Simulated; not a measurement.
Computed results, one entry a study.

```
! title: V(100) + 1 layer Au(100) / 4.0 Å vacuum / V(100): current against voltage
! method: plane-wave DFT, PBE, PAW files; density and current solved under bias between two reservoirs (Landauer), atoms on ideal sites (and 1 further level or step)
! program: unnamed code
! settings of one run: cutoff 420 eV, 6×6×1 k-mesh, Fermi-Dirac occupations, smearing width 0.1 eV, lead face V(100), overlayer Au(100), overlayer layers 1, gap 4 A, plane to plane
! cost: 1 run, 32 min in all on 4 threads of Arm Neoverse V2, shared host (the runs of this entry)
! notes: This run has no spin polarisation, although V can carry a moment. The program’s warnings: xc potential rough in thin density. Spin-orbit coupling is left out, which matters for Au.
! conductance at 0 V: 2.6e14 S/m²
! current density at -1 V: -1.11e14 A/m²
! current density at -0.5 V: -8.45e13 A/m²
! current density at 0.5 V: 8.38e13 A/m²
! current density at 1 V: 1.08e14 A/m²
! voltage drop at 1 V: 0.949 V
CELL_PARAMETERS angstrom
3.02600 0.00000 0.00000
0.00000 3.02600 0.00000
0.00000 0.00000 65.07246
ATOMIC_POSITIONS crystal
V 0.00000 0.00000 0.10757
V 0.50000 0.50000 0.13082
V 0.00000 0.00000 0.15407
V 0.50000 0.50000 0.17733
V 0.00000 0.00000 0.20058
V 0.50000 0.50000 0.22383
V 0.00000 0.00000 0.24708
V 0.50000 0.50000 0.27033
V 0.00000 0.00000 0.29358
V 0.50000 0.50000 0.31683
V 0.00000 0.00000 0.34008
V 0.50000 0.50000 0.36333
V 0.00000 0.00000 0.38658
V 0.50000 0.50000 0.40984
V 0.00000 0.00000 0.43309
V 0.50000 0.50000 0.45634
Au 0.00000 0.00000 0.48219
V 0.00000 0.00000 0.54366
V 0.50000 0.50000 0.56691
V 0.00000 0.00000 0.59016
V 0.50000 0.50000 0.61342
V 0.00000 0.00000 0.63667
V 0.50000 0.50000 0.65992
V 0.00000 0.00000 0.68317
V 0.50000 0.50000 0.70642
V 0.00000 0.00000 0.72967
V 0.50000 0.50000 0.75292
V 0.00000 0.00000 0.77617
V 0.50000 0.50000 0.79942
V 0.00000 0.00000 0.82267
V 0.50000 0.50000 0.84593
V 0.00000 0.00000 0.86918
V 0.50000 0.50000 0.89243
```

[Logs are printed without paths, hosts, clocks, repeated set-up lines and the standing remarks that a program may print on its own settings, such as how far it seeks lower states.]

[Hosts, paths, dates, database ids (printed as entryN), source tags and the programs' standing remarks are cut or masked in the printed files.]
